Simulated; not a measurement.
```
Simulated STM of W2NOS MXene, 2 layers, AB
1.0
     2.93308    0.00000    0.00000
    -1.46654    2.54012    0.00000
     0.00000    0.00000   31.60137
S W N O
2 4 2 2
Direct
  0.33333 0.66667 0.26898
  0.66667 0.33333 0.55121
  0.66667 0.33333 0.32114
  0.33333 0.66667 0.41203
  0.00000 0.00000 0.60341
  0.66667 0.33333 0.69428
  0.00000 0.00000 0.37022
  0.33333 0.66667 0.65250
  0.66667 0.33333 0.44907
  0.00000 0.00000 0.73102
# method: plane-wave DFT, r2SCAN-D4, built-in PAW; Tersoff-Hamann images (and 1 further level or step)
# program: unnamed code
# settings of one run: cutoff 500 eV, 24×24×1 k-mesh, Fermi-Dirac occupations, smearing width 0.05 eV, surface W2NOS MXene, 2 layers, AB, biases (-1, -1.5, -2.5, 1, 1.5, 2.5) V, heights (3.5) Å
# cost: 4 runs, 19 min in all on 4 threads of Arm Neoverse V1, shared host (the runs of this entry)
# notes: The program’s warnings: xc potential rough in thin density. The first relaxation ran with spin and lost its moment, and the later runs have none; other magnetic states were not tried. Spin-orbit coupling is left out, which matters for the bands of elements this heavy. The MXene’s terminations sit over the metal atoms of its far layer; the site over carbon or nitrogen, which some compounds prefer, was not run.
# work function: 6.01 eV
# filled states, sample bias -1 V, setpoint the mean density at 3.5 Å: corrugation 0.082 Å, highest over O
# filled states, sample bias -1.5 V, setpoint the mean density at 3.5 Å: corrugation 0.11 Å, highest over O
# filled states, sample bias -2.5 V, setpoint the mean density at 3.5 Å: corrugation 0.12 Å, highest over O
# empty states, sample bias +1 V, setpoint the mean density at 3.5 Å: corrugation 0.12 Å, highest over O
# empty states, sample bias +1.5 V, setpoint the mean density at 3.5 Å: corrugation 0.12 Å, highest over O
# empty states, sample bias +2.5 V, setpoint the mean density at 3.5 Å: corrugation 0.11 Å, highest over O
```

[Logs are printed without paths, hosts, clocks, repeated set-up lines and the standing remarks that a program may print on its own settings, such as how far it seeks lower states.]

[Hosts, paths, dates, database ids (printed as entryN), source tags and the programs' standing remarks are cut or masked in the printed files.]
